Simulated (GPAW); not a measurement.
# 1T-BiSeBr monolayer in an electric field, part 2 of 2

Wanted: the out-of-plane polarisability of 1T-BiSeBr monolayer.

GPAW 26.7.0; GPAW, PAW setups; layer in a repeated cell with vacuum, relaxation of atoms and in-plane cell (the session's first sound run).

So far. Step 8 (In a field): The dipole is now 0.0750 e Å, against 0.031 in the run without a field.

### Step 9. Field on

run.py reads:

```python
import json
import numpy as np
from ase import Atoms
from gpaw import GPAW, PW
from gpaw.external import ConstantElectricField

slab = Atoms(
    ['Br', 'Bi', 'Se'],
    positions=[
        [2.09169, 1.20764, 9.00000],
        [0.00000, -0.00000, 10.91660],
        [0.00000, 2.41528, 12.46638]],
    cell=[[4.18339, -0.0, 0.0], [-2.09169, 3.62292, 0.0], [0.0, 0.0, 21.4664]],
    pbc=[True, True, False])

slab.calc = GPAW(mode=PW(400), xc='PBE', kpts={'size': (9, 9, 1), 'gamma': True},
                 occupations={'name': 'fermi-dirac', 'width': 0.05}, nbands='160%',
                 convergence={'density': 1e-05}, maxiter=200,
                 poissonsolver={'dipolelayer': 'xy'},
                 external=ConstantElectricField(0.2, [0, 0, 1]),
                 symmetry={'tolerance': 1e-3}, txt='slab.txt')
result = {}
energy = slab.get_potential_energy()
fermi = slab.calc.get_fermi_level()
v = slab.calc.get_electrostatic_potential().mean((0, 1)) - fermi
n = slab.calc.get_pseudo_density().mean((0, 1))
L = slab.cell[2, 2]
z = np.arange(len(v)) * L / len(v)
low, high = slab.positions[:, 2].min(), slab.positions[:, 2].max()
below, above = np.interp([low - 6.8, high + 6.8], z, v)
slopes = [np.interp(x, z, np.gradient(v, z)) for x in (low - 6.8, high + 6.8)]
eps = np.array([[slab.calc.get_eigenvalues(k, s) for k in range(len(slab.calc.get_ibz_k_points()))]
                for s in range(slab.calc.get_number_of_spins())]) - fermi
top, bottom = eps[eps < 0].max(), eps[eps > 0].min()
dipole = slab.get_dipole_moment()[2]
print(f'energy {energy:.4f} eV, Fermi level {fermi:.4f} eV, dipole {dipole:.5f} e A')
print(f'potential 6.8 A off the faces, from the Fermi level: lower {below:.4f} eV, upper {above:.4f} eV')
print(f'slope of the potential there: lower {slopes[0]:.5f}, upper {slopes[1]:.5f} eV/A')
print(f'nearest levels on the mesh: {top:.4f} and {bottom:.4f} eV')
print('magnetic moment', round(slab.get_magnetic_moment(), 3))
result.update(energy=energy, fermi=fermi, dipole=dipole, below=below, above=above, slopes=slopes, edges=[top, bottom],
              z=z.tolist(), v=v.tolist(), n=n.tolist(), positions=slab.positions.tolist(),
              forces=slab.get_forces(apply_constraint=False).tolist(), moments=slab.get_magnetic_moments().tolist())
json.dump(result, open('result.json', 'w'))
```

Started as:

```sh
$ OMP_NUM_THREADS=1 OPENBLAS_NUM_THREADS=1 python run.py
```

The job ended after 64 s (1 thread of Arm Neoverse V2, shared host; peak memory 0.35 GiB).

The dipole is now 0.119 e Å, against 0.031 in the run without a field.

### Step 10. Field on

Edit run.py of step 9 so:

```diff
@@ -19,3 +19,3 @@
                  poissonsolver={'dipolelayer': 'xy'},
-                 external=ConstantElectricField(0.2, [0, 0, 1]),
+                 external=ConstantElectricField(0.3, [0, 0, 1]),
                  symmetry={'tolerance': 1e-3}, txt='slab.txt')
```

Elapsed: 64 s, on 1 thread; peak memory 0.35 GiB.

The dipole is now 0.163 e Å, against 0.031 in the run without a field.

### Step 11. The series

The members are put on one axis.

This step: induced dipole against applied field (GPAW 26.7.0).

The dipole along the normal by field:

```
field (V/Å)  dipole along the normal (e·Å)
     -0.200                        -0.0569
     -0.100                        -0.0129
     -0.050                        0.00908
      0.000                         0.0312
      0.050                         0.0530
      0.100                         0.0750
      0.200                          0.119
      0.300                          0.163
```

### Step 12. A changed run

One more run, with changed settings.

This step: GPAW, PAW setups; slab in vacuum (GPAW 26.7.0).

Edit run.py of step 10 so:

```diff
@@ -3,4 +3,3 @@
 from ase import Atoms
-from gpaw import GPAW, PW
-from gpaw.external import ConstantElectricField
+from gpaw import GPAW
 
@@ -15,7 +14,6 @@
 
-slab.calc = GPAW(mode=PW(400), xc='PBE', kpts={'size': (9, 9, 1), 'gamma': True},
+slab.calc = GPAW(mode='fd', h=0.4, xc='PBE', kpts={'size': (9, 9, 1), 'gamma': True},
                  occupations={'name': 'fermi-dirac', 'width': 0.05}, nbands='160%',
-                 convergence={'density': 1e-05}, maxiter=200,
+                 convergence={'density': 1e-05}, maxiter=75,
                  poissonsolver={'dipolelayer': 'xy'},
-                 external=ConstantElectricField(0.3, [0, 0, 1]),
                  symmetry={'tolerance': 1e-3}, txt='slab.txt')
```

Elapsed: 9.1 s, on 1 thread; peak memory 0.14 GiB.

The run finished. A setting was moved off its sound value on purpose, so it serves as a test and not as the result.

The fault put into the input: a grid far too coarse (mode = "fd" and h = 0.4).

The two runs compared:

```csv
quantity,this run,sound run,difference
dipole along the normal (e·Å),0.039250,0.031182,0.00807
upper work function (eV),5.2520,5.3734,-0.121
lower work function (eV),5.7199,5.7440,-0.0242
upper ionisation energy (eV),6.1068,6.2074,-0.101
```

One result that differs is the dipole along the normal, 0.0393 e·Å against 0.0312 e·Å.

### Step 13. Results

| Item | Value |
| --- | --- |
| work function, upper and lower face (Fermi level placed in the gap by the smearing) | 5.373 and 5.744 eV |
| ionisation energy from the upper face (highest filled level on the mesh) | 6.21 eV |
| electron affinity from the upper face (lowest empty Kohn-Sham level on the mesh) | 4.65 eV |
| dipole along the normal | 0.0312 e Å |
| induced dipole per field | 0.439 e Å per V/Å |
| out-of-plane polarisability per area, α/(ε0 A) | 5.24 Å |

The field induces 0.439 e Å per V/Å, a polarisable thickness α/(ε0 A) of 5.24 Å beside 3.47 Å between the outermost nuclei. A perfect conductor would give the distance between its two image planes; a dielectric of thickness t gives t(1 - 1/ε). The two faces differ by 0.37 eV, the step that the slab's dipole makes (e p/(ε0 A) gives 0.37 eV), so the dipole layer is needed. The levels nearest the Fermi level on the mesh lie 1.56 eV apart, so the slab is gapped there: the smearing puts the Fermi level inside the gap, and from either face the ionisation energy is the work function plus 0.83 eV. Both are Kohn-Sham levels on the mesh, and semilocal gaps are too small, so the affinity tends to come out too large and the ionisation energy too small. The induced dipole is linear in the field over this range. With elements this heavy, spin-orbit coupling can move band edges by tenths of an eV. The relaxation of atoms and cell ran in a fully periodic cell without the dipole layer, so the atoms of this polar layer felt a small spurious field. The layer's cell and atoms come from the relaxation; spin-orbit coupling and temperature are left out.

[Logs are printed without paths, hosts, clocks, repeated set-up lines and the standing remarks that a program may print on its own settings, such as how far it seeks lower states.]

[Hosts, paths, dates, database ids (printed as entryN), source tags and the programs' standing remarks are cut or masked in the printed files.]
